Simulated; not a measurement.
# B on Cu(110): change of the work function, part 3 of 4

Wanted: Δφ(θ) for B/Cu(110), starting from the hollow site.

Plane-wave DFT, PBE, built-in PAW.

So far, work function, upper face (eV): step 2 (the clean slab) 4.43; step 3 (37 atoms, coverage 0.111 ML, cell 3x3) 4.64.

## (4) Adsorbate added, k-mesh 6×6×1, coverage 0.25 ML

System of this step: Cu16B (B/Cu(110)). The cell holds 17 atoms: 16 Cu and 1 B. Cell: a = 7.220 Å, b = 5.105 Å, c = 22.395 Å, α = 90.0°, β = 90.0°, γ = 90.0°. Vacuum lies along c.

Another coverage, to see how the dipoles act on each other as their distance changes.

The input, input.yaml:

```yaml
crystal:
  lattice:
    - [7.22, 0.0, 0.0]
    - [0.0, 5.1053109602, 0.0]
    - [0.0, 0.0, 22.3950408427]
  atoms:
    - { symbol: Cu, position: [0.25, 0.25, 0.4018746857] }
    - { symbol: Cu, position: [0.0, 0.0, 0.4588662201] }
    - { symbol: Cu, position: [0.25, 0.25, 0.5192531577] }
    - { symbol: Cu, position: [0.0, 0.0, 0.5713336686] }
    - { symbol: Cu, position: [0.25, 0.75, 0.4018746857] }
    - { symbol: Cu, position: [0.0, 0.5, 0.4588662201] }
    - { symbol: Cu, position: [0.25, 0.75, 0.5192531577] }
    - { symbol: Cu, position: [0.0, 0.5, 0.5713336686] }
    - { symbol: Cu, position: [0.75, 0.25, 0.4018746857] }
    - { symbol: Cu, position: [0.5, 0.0, 0.4588662201] }
    - { symbol: Cu, position: [0.75, 0.25, 0.5192531577] }
    - { symbol: Cu, position: [0.5, 0.0, 0.5713336686] }
    - { symbol: Cu, position: [0.75, 0.75, 0.4018746857] }
    - { symbol: Cu, position: [0.5, 0.5, 0.4588662201] }
    - { symbol: Cu, position: [0.75, 0.75, 0.5192531577] }
    - { symbol: Cu, position: [0.5, 0.5, 0.5713336686] }
    - { symbol: B, position: [0.25, 0.25, 0.5981253143] }
kpoints:
  mp_grid: { grid: [6, 6, 1] }
hamiltonian:
  xc: pbe
scf:
  occupations: { method: fermi_dirac, width: 0.1 }
  convergence: { dr2_threshold: 1.0e-08 }
efield:
  axis: 3
  dipole_correction: true
  ramp_position: 0.97
  ramp_width: 0.06
relax:
  f_tol: 0.02
  max_steps: 60
  constraints: [{ sites: [0, 1, 4, 5, 8, 9, 12, 13] }]
output:
  dos: { projected: true, e_range: [-8, 4] }
  write_potential: true
  write_density: true
  volumetric_format: npy
  elf: true
```

The run is started by

```
$ dft run input.yaml --threads 4 --pin off --max-ram 16384MiB --backend cpu --events-out ev --progress --plain --runs-dir out
```

Numbers of over 12 decimals in the logs are rounded to 6 here.

The log of the run:

```text
[...]
Crystal: 17 atoms, lattice volume = 825.489 Å³
Basis set: ecut = 420 eV, 16131 PW (Γ), exchange–correlation on 100×72×300 points (8 copies of the dense FFT grid, shifted against one another)
Bands: 185, of which v1, the nominal top of the filled ones, is band 154 counted from 1 (153 counted from 0)
Symmetry: 4 space group operations
[...]
k-points: 16 of 36
[...]
SCF iter   1: F=—  HF=-106149.836342 eV  |F-HF|=—  |Δ(HF+E_count)|=         —  Δρ=2.77e-3  dr2=2.47e-1  ethr=1.77e-3  p=-0.113 e·Å  D=-2.48e-2 V/Å  ΔV_dip=0.56 eV  dr2_dipole=7.73e-3  V_vac-E_F(+/−)=4.89/4.34 eV  ⟨swp⟩=9.9  Hψ=14300  notcnv=0  defer=140
[...]
SCF iter  13: F=-106149.833588 eV  HF=-106149.833588 eV  |F-HF|=3.01e-8  |Δ(HF+E_count)|=   7.96e-8  Δρ=7.67e-7  dr2=3.29e-9  ethr=3.26e-12  p=-0.118 e·Å  D=-2.58e-2 V/Å  ΔV_dip=0.58 eV  dr2_dipole=2.17e-11  V_vac-E_F(+/−)=4.91/4.33 eV  ⟨swp⟩=9.2  Hψ=18627  notcnv=0
SCF 1 converged in 13 iterations: F = -106149.833588 eV  dr2 = 3.29e-9
[...]
relax step   1: F+E_penalty+E_count = -106149.83358846 eV  Δ(F+E_penalty+E_count) = +0.000e0 eV  max|allowed force component| = 3.066e0 eV/Å  Δτ_max = 0.0000 Å  (13 SCF iters, accepted)
[...]
SCF iter  11: F=-106150.072709 eV  HF=-106150.072709 eV  |F-HF|=9.79e-8  |Δ(HF+E_count)|=   8.37e-8  Δρ=6.73e-7  dr2=4.62e-9  ethr=3.26e-12  p=-0.120 e·Å  D=-2.64e-2 V/Å  ΔV_dip=0.59 eV  dr2_dipole=1.35e-10  V_vac-E_F(+/−)=4.92/4.33 eV  ⟨swp⟩=11.9  Hψ=21619  notcnv=0
SCF 2 converged in 11 iterations: F = -106150.072709 eV  dr2 = 4.62e-9
relax step   2: F+E_penalty+E_count = -106150.07270937 eV  Δ(F+E_penalty+E_count) = -2.391e-1 eV  max|allowed force component| = 2.248e0 eV/Å  Δτ_max = 0.0727 Å  (11 SCF iters, accepted)
SCF iter   1: F=—  HF=-106150.661188 eV  |F-HF|=—  |Δ(HF+E_count)|=         —  Δρ=1.18e-2  dr2=8.00e-1  ethr=2.27e-3  p=-0.120 e·Å  D=-2.64e-2 V/Å  ΔV_dip=0.59 eV  dr2_dipole=6.07e-4  V_vac-E_F(+/−)=4.92/4.33 eV  ⟨swp⟩=5.1  Hψ=6726  notcnv=0  defer=203
[...]
SCF iter  14: F=-106150.415668 eV  HF=-106150.415668 eV  |F-HF|=1.17e-8  |Δ(HF+E_count)|=   3.83e-8  Δρ=5.83e-7  dr2=2.29e-9  ethr=3.26e-12  p=-0.126 e·Å  D=-2.76e-2 V/Å  ΔV_dip=0.62 eV  dr2_dipole=1.16e-12  V_vac-E_F(+/−)=4.94/4.32 eV  ⟨swp⟩=7.9  Hψ=19217  notcnv=0
SCF 3 converged in 14 iterations: F = -106150.415668 eV  dr2 = 2.29e-9
relax step   3: F+E_penalty+E_count = -106150.41566755 eV  Δ(F+E_penalty+E_count) = -3.430e-1 eV  max|allowed force component| = 5.411e-1 eV/Å  Δτ_max = 0.1966 Å  (14 SCF iters, accepted)
[...]
relax step   4: F+E_penalty+E_count = -106150.38977061 eV  Δ(F+E_penalty+E_count) = +2.590e-2 eV  max|allowed force component| = 3.636e-1 eV/Å  Δτ_max = 0.1800 Å  (12 SCF iters, rejected (line search))
SCF iter   1: F=—  HF=-106150.487700 eV  |F-HF|=—  |Δ(HF+E_count)|=         —  Δρ=4.80e-3  dr2=1.11e-1  ethr=3.65e-4  p=-0.131 e·Å  D=-2.88e-2 V/Å  ΔV_dip=0.64 eV  dr2_dipole=1.74e-3  V_vac-E_F(+/−)=4.96/4.31 eV  ⟨swp⟩=4.5  Hψ=6841  notcnv=0  defer=260
[...]
SCF iter  12: F=-106150.438865 eV  HF=-106150.438865 eV  |F-HF|=3.26e-8  |Δ(HF+E_count)|=   2.15e-7  Δρ=8.21e-7  dr2=4.57e-9  ethr=3.26e-12  p=-0.129 e·Å  D=-2.83e-2 V/Å  ΔV_dip=0.63 eV  dr2_dipole=2.56e-10  V_vac-E_F(+/−)=4.95/4.32 eV  ⟨swp⟩=13.6  Hψ=20989  notcnv=0
SCF 5 converged in 12 iterations: F = -106150.438865 eV  dr2 = 4.57e-9
relax step   5: F+E_penalty+E_count = -106150.43886506 eV  Δ(F+E_penalty+E_count) = -2.320e-2 eV  max|allowed force component| = 1.729e-2 eV/Å  Δτ_max = 0.0698 Å  (12 SCF iters, accepted)
[...]
SCF converged after 12 iterations
Free energy (F): -106150.438865 eV
[...]
Internal energy: -106150.230381 eV  (E = F + TS)
E sigma→0 (E₀):  -106150.334623 eV
Entropy (-TS):   -0.208485 eV (-12.264 meV/atom)
Fermi energy:    0.431444 eV
Dipole field:    D = -0.028242 V/Å  (p = -0.128838 e·Å, saw-weighted, corrected)
Work function:   Φ+ = 4.9489 eV   Φ− = 4.3164 eV
[...]
--- Forces (eV/Å), atoms counted from 1 ---
  atom   1  Cu     0.00000000     0.00000000    -0.22608246
  atom   2  Cu    -0.44468208    -0.13725295    -0.30975461
  atom   3  Cu     0.00000000     0.00000000    -0.00199059
  atom   4  Cu     0.00076909     0.00345792     0.00103737
  atom   5  Cu     0.00000000     0.00000000     0.32015450
  atom   6  Cu    -0.44468208     0.13725295    -0.30975461
  atom   7  Cu     0.00000000     0.00000000     0.00401550
  atom   8  Cu     0.00076909    -0.00345792     0.00103737
  atom   9  Cu     0.00000000     0.00000000     0.55712803
  atom  10  Cu     0.44468208    -0.13725295    -0.30975461
  atom  11  Cu     0.00000000     0.00000000     0.00807858
  atom  12  Cu    -0.00076909     0.00345792     0.00103737
  atom  13  Cu     0.00000000     0.00000000     0.55719931
  atom  14  Cu     0.44468208     0.13725295    -0.30975461
  atom  15  Cu     0.00000000     0.00000000    -0.00094846
  atom  16  Cu    -0.00076909    -0.00345792     0.00103737
  atom  17  B      0.00000000     0.00000000     0.01729339
  max |Σ_I F_I| component: 2.12e-5 eV/Å
--- Band table (eV; the first three rows and the last of 16) ---
  k-point 0: bands = [... 150 lower, -0.4982, 0.1514, 0.3052, 0.4236, 0.7489, 1.1287, 1.3112, 1.5196, ... 27 higher]
  k-point 1: bands = [... 150 lower, -0.3078, -0.2753, -0.2022, 0.2317, 0.3346, 1.2658, 1.4417, 1.8997, ... 27 higher]
  k-point 2: bands = [... 150 lower, -0.4444, -0.3443, -0.3431, 0.2390, 0.3451, 0.8616, 1.4996, 1.5813, ... 27 higher]
  k-point 15: bands = [... 150 lower, -0.7296, -0.5154, 0.2822, 0.9454, 1.1522, 1.8537, 1.9127, 2.0019, ... 27 higher]
--- Relaxed structure (5 steps of the walk, 4 accepted, 0 SCFs on fresh bases) ---
  F+E_penalty+E_count = -106150.43886506 eV   max|allowed force component| = 1.729e-2 eV/Å
  atoms:
    - { symbol: Cu, position: [0.25, 0.25, 0.4018746857] }
    - { symbol: Cu, position: [0.0, 0.0, 0.458866] }
    - { symbol: Cu, position: [0.25, 0.25, 0.508042] }
    - { symbol: Cu, position: [0.025164, 0.00629373, 0.575085] }
    - { symbol: Cu, position: [0.25, 0.75, 0.4018746857] }
    - { symbol: Cu, position: [0.0, 0.5, 0.458866] }
    - { symbol: Cu, position: [0.25, 0.75, 0.514712] }
    - { symbol: Cu, position: [0.025164, 0.493706, 0.575085] }
    - { symbol: Cu, position: [0.750000, 0.25, 0.4018746857] }
    - { symbol: Cu, position: [0.5, 0.0, 0.458866] }
    - { symbol: Cu, position: [0.750000, 0.25, 0.523264] }
    - { symbol: Cu, position: [0.474836, 0.00629373, 0.575085] }
    - { symbol: Cu, position: [0.750000, 0.75, 0.4018746857] }
    - { symbol: Cu, position: [0.5, 0.5, 0.458866] }
    - { symbol: Cu, position: [0.750000, 0.75, 0.525186] }
    - { symbol: Cu, position: [0.474836, 0.493706, 0.575085] }
    - { symbol: B, position: [0.25, 0.25, 0.596406] }
```

Elapsed: 10 min, on 4 threads of Arm Neoverse V1, shared host; peak memory 4.3 GiB.

Step by step:

```tsv
step	energy less that of the first step (eV)	largest force component (eV/Å)
1	0.0000	3.0659
2	-0.2391	2.2482
3	-0.5821	0.5411
4	-0.5562	0.3636
5	-0.6053	0.0173
```

Relaxation step 4 was tried and not accepted.

Forces are held to the 4 operations that the run works with; a distortion that breaks them can't arise in this run.

The atoms that moved most (Å):

```tsv
atom	dx	dy	dz	length
Cu3	0.000	0.000	-0.251	0.251
Cu4	0.182	0.032	0.084	0.203
Cu8	0.182	-0.032	0.084	0.203
Cu12	-0.182	0.032	0.084	0.203
Cu16	-0.182	-0.032	0.084	0.203
Cu15	0.000	0.000	0.133	0.133
Cu7	0.000	0.000	-0.102	0.102
Cu11	0.000	0.000	0.090	0.090
```

The relaxed structure:

```xyz
17
Lattice="7.2200 0.0000 0.0000 0.0000 5.1053 0.0000 0.0000 0.0000 22.3950" Properties=species:S:1:pos:R:3
Cu    1.8050    1.2763    9.0000
Cu    0.0000    0.0000   10.2763
Cu    1.8050    1.2763   11.3776
Cu    0.1817    0.0321   12.8791
Cu    1.8050    3.8290    9.0000
Cu    0.0000    2.5527   10.2763
Cu    1.8050    3.8290   11.5270
Cu    0.1817    2.5205   12.8791
Cu    5.4150    1.2763    9.0000
Cu    3.6100    0.0000   10.2763
Cu    5.4150    1.2763   11.7185
Cu    3.4283    0.0321   12.8791
Cu    5.4150    3.8290    9.0000
Cu    3.6100    2.5527   10.2763
Cu    5.4150    3.8290   11.7616
Cu    3.4283    2.5205   12.8791
B     1.8050    1.2763   13.3565
```

This step gave:

* energy at zero smearing: -106150.3346 eV
* work function, upper face: 4.949 eV
* work function, lower face: 4.316 eV
* dipole along the normal: -0.1288 e·Å
* step between the vacuum levels: 0.6325 eV

The density of states has structure finer than the step of the table below, so its rows give means over 0.5 eV, whole bins alone (the curve runs from -8 to 1.98 eV). Peaks (eV: height): -3.10: 71.3, -2.95: 86.9, -2.86: 99.7, -2.65: 63.7, -2.56: 62.2, -2.20: 77.0, -1.68: 115.

Density of states against energy, zero at the Fermi level; means over each step:

```tsv
energy (eV)	density of states (states/eV a cell)
-7.5	0.779
-7.0	2.82
-6.5	2.20
-6.0	2.29
-5.5	4.55
-5.0	10.2
-4.5	13.4
-4.0	23.4
-3.5	41.0
-3.0	59.9
-2.5	52.4
-2.0	70.0
-1.5	56.6
-1.0	7.57
-0.5	6.33
0.0	6.31
0.5	5.28
1.0	6.94
1.5	5.83
```

Projected DOS per atom over height of the atomic layer and energy from the Fermi level. Layers: Cu4 Cu4 Cu4 Cu4 B from below.

Ten even steps from '_' (0.00 states/eV) to '@' (5.94 states/eV), each cell a mean:
```
________..
________..
________..
________..
________..
________..
________..
##==::..__
@@++####__
**++++##__
++**++%%__
--++====__
..==----__
..::::..__
__..::____
____..__..
__________
__________
__________
__________
__________
__________
```
Columns: height of the atomic layer (Å) from 9 to 13.4 (not evenly spaced); rows upwards: energy from the Fermi level (eV) from -7.96 to 1.95.

Valence density in the ca plane at fractional y = 0.250, with atoms of Cu and B within 0.2 Å of it. It is the smooth field of the valence electrons, not physical close to the nuclei.

Values in e/Å³, 10 rows by 16 columns, each cell a mean:
```
 0  0  0  0  0  0  0  0  0  0  0  0  0  0  0  0
 0  0  0  2  4  0  4  1  0  0  0  0  0  0  0  0
 0  0  0  9 17  0 20  6  0  0  0  0  0  0  0  0
 0  0  0  1  1  0  1  1  0  0  0  0  0  0  0  0
 0  0  0  0  0  0  0  0  0  0  0  0  0  0  0  0
 0  0  0  0  0  0  0  0  0  0  0  0  0  0  0  0
 0  0  0  2  3  0  5  1  1  0  0  0  0  0  0  0
 0  0  0  9 18  1 25  1  1  0  0  0  0  0  0  0
 0  0  0  1  1  0  2  0  0  0  0  0  0  0  0  0
 0  0  0  0  0  0  0  0  0  0  0  0  0  0  0  0
```
Columns run along c (16.0 Å, from fractional 0.23 to 0.94 of the cell), rows up along a (7.2 Å). Atoms in or near the plane, at fractional coordinates: Cu at (0.40, 0.25), Cu at (0.51, 0.25), Cu at (0.40, 0.75), Cu at (0.52, 0.75), B at (0.60, 0.25).

ELF in the ca plane at fractional y = 0.250, with atoms of Cu and B within 0.2 Å of it. It is the smooth field of the valence electrons, not physical close to the nuclei.

Ten even steps from '0' (0.00) to '9' (0.84), each cell a mean:
```
00000001112333222222222332210000000000000000
00000001111223332222233322100000000000000000
00000011112222322222222221000000000000000000
00000011124632222364212210000000000000000000
00000011137952222597312110000000000000000000
00000011124632222354212210000000000000000000
00000001112222322222222221000000000000000000
00000001111223332222233322100000000000000000
00000001112233222222222332210000000000000000
00000000122332222222222333311000000000000000
00000001112233332222233555431000000000000000
00000001111223332212357888642100000000000000
00000011123322222332377789752100000000000000
00000011126842224873462158853100000000000000
00000011126842224873462158853100000000000000
00000011122322222332377899752100000000000000
00000001111223332212357888642100000000000000
00000001112233332222233555431000000000000000
00000000122332222222222333311000000000000000
```
Columns run along c (16.0 Å, from fractional 0.23 to 0.94 of the cell), rows up along a (7.2 Å). Atoms in or near the plane, at fractional coordinates: Cu at (0.40, 0.25), Cu at (0.51, 0.25), Cu at (0.40, 0.75), Cu at (0.52, 0.75), B at (0.60, 0.25).

Electrostatic potential energy in the ca plane at fractional y = 0.250, with atoms of Cu and B within 0.2 Å of it. With pseudopotentials it is smooth inside the atoms' cores, unlike the true potential.

Values in eV, 10 rows by 16 columns, each cell a mean:
```
  5   5   5   3   2   1   2   1   2   5   5   5   5   5   5   5
  5   5   4 -15 -21   1 -24 -12   4   5   5   5   5   5   5   5
  5   5   3 -30 -39  -1 -42 -26   4   5   5   5   5   5   5   5
  5   5   4  -7 -11   1 -13  -6   4   5   5   5   5   5   5   5
  5   5   5   4   2   0   2   1   2   5   5   5   5   5   5   5
  5   5   5   3   2   1   1   0   1   5   5   5   5   5   5   5
  5   5   4 -15 -21  -4 -29  -6 -18   2   5   5   5   5   5   5
  5   5   3 -30 -39 -13 -48 -17 -44  -2   5   5   5   5   5   5
  5   5   4  -7 -11  -2 -17  -3  -8   3   5   5   5   5   5   5
  5   5   5   4   2   0   2   1   1   5   5   5   5   5   5   5
```
Columns run along c (16.0 Å, from fractional 0.23 to 0.94 of the cell; values clipped at the 3rd and 97th percentile), rows up along a (7.2 Å). Atoms in or near the plane, at fractional coordinates: Cu at (0.40, 0.25), Cu at (0.51, 0.25), Cu at (0.40, 0.75), Cu at (0.52, 0.75), B at (0.60, 0.25).

The relaxation took 5 steps and lowered the energy by 0.61 eV; the largest force on the free atoms ends at 0.017 eV/Å.

By hand: a sheet of dipoles makes a step −p/(ε₀A) in the electron's potential. With e/ε₀ = 180.95 V·Å, p = -0.1288 e·Å and A = 36.86 Å², that is −180.95 × (-0.1288) / 36.86 = +0.632 eV, and the two vacuum levels of the run differ by +0.632 eV.

The covered face has 4.95 eV, +0.51 eV against the clean one; the bare back face has moved by -0.11 eV, a measure of how thin the slab is.

## (5) The covered slab, k-mesh 6×6×1, coverage 0.5 ML

System of this step: Cu8B (B/Cu(110)). The cell holds 18 atoms: 16 Cu and 2 B. Its edges and angles: a = 7.220 Å, b = 5.105 Å, c = 22.395 Å, α = 90.0°, β = 90.0°, γ = 90.0°. Vacuum lies along c.

Another coverage, to see how the dipoles act on each other as their distance changes.

Changes to input.yaml since step 4:

```diff
@@ -23,2 +23,3 @@
     - { symbol: B, position: [0.25, 0.25, 0.5981253143] }
+    - { symbol: B, position: [0.75, 0.25, 0.5981253143] }
 kpoints:
```

The log of the run:

```text
[...]
Crystal: 18 atoms, lattice volume = 825.489 Å³
Basis set: ecut = 420 eV, 16131 PW (Γ), exchange–correlation on 100×72×300 points (8 copies of the dense FFT grid, shifted against one another)
Bands: 186, of which v1, the nominal top of the filled ones, is band 155 counted from 1 (154 counted from 0)
Symmetry: 8 space group operations
[...]
- { symbol: Cu, position: [0, 0.482137, 0.580083] }
[...]
- { symbol: Cu, position: [0.750000, 0.75, 0.4018746857] }
    - { symbol: Cu, position: [0.5, 0.5, 0.458866] }
    - { symbol: Cu, position: [0.750000, 0.75, 0.526572] }
    - { symbol: Cu, position: [0.5, 0.482137, 0.580083] }
    - { symbol: B, position: [0.25, 0.25, 0.595355] }
    - { symbol: B, position: [0.750000, 0.25, 0.595355] }
[key lines of the parts left out:]
SCF converged after 9 iterations
Free energy (F): -106305.052552 eV
Fermi energy:    0.606475 eV
Dipole field:    D = -0.040783 V/Å  (p = -0.186051 e·Å, saw-weighted, corrected)
Work function:   Φ+ = 5.0478 eV   Φ− = 4.1344 eV
```

Wall time 9 min (4 threads); peak memory 4.3 GiB; 35 min of CPU time.

[end of part 3 of 4]

[Logs are printed without paths, hosts, clocks, repeated set-up lines and the standing remarks that a program may print on its own settings, such as how far it seeks lower states.]

[Hosts, paths, dates, database ids (printed as entryN), source tags and the programs' standing remarks are cut or masked in the printed files.]

[Maps of the electrostatic potential energy from the program leave out the sawtooth potential of an applied field or a dipole correction, so their vacuum need not be flat; planar profiles and work functions include it.]

[The density of states shown here was stored with 400 of the rows of the run's finer table, so its peaks can read low, often by over a quarter, or be missed, and its means over a window can be off by a tenth or more.]
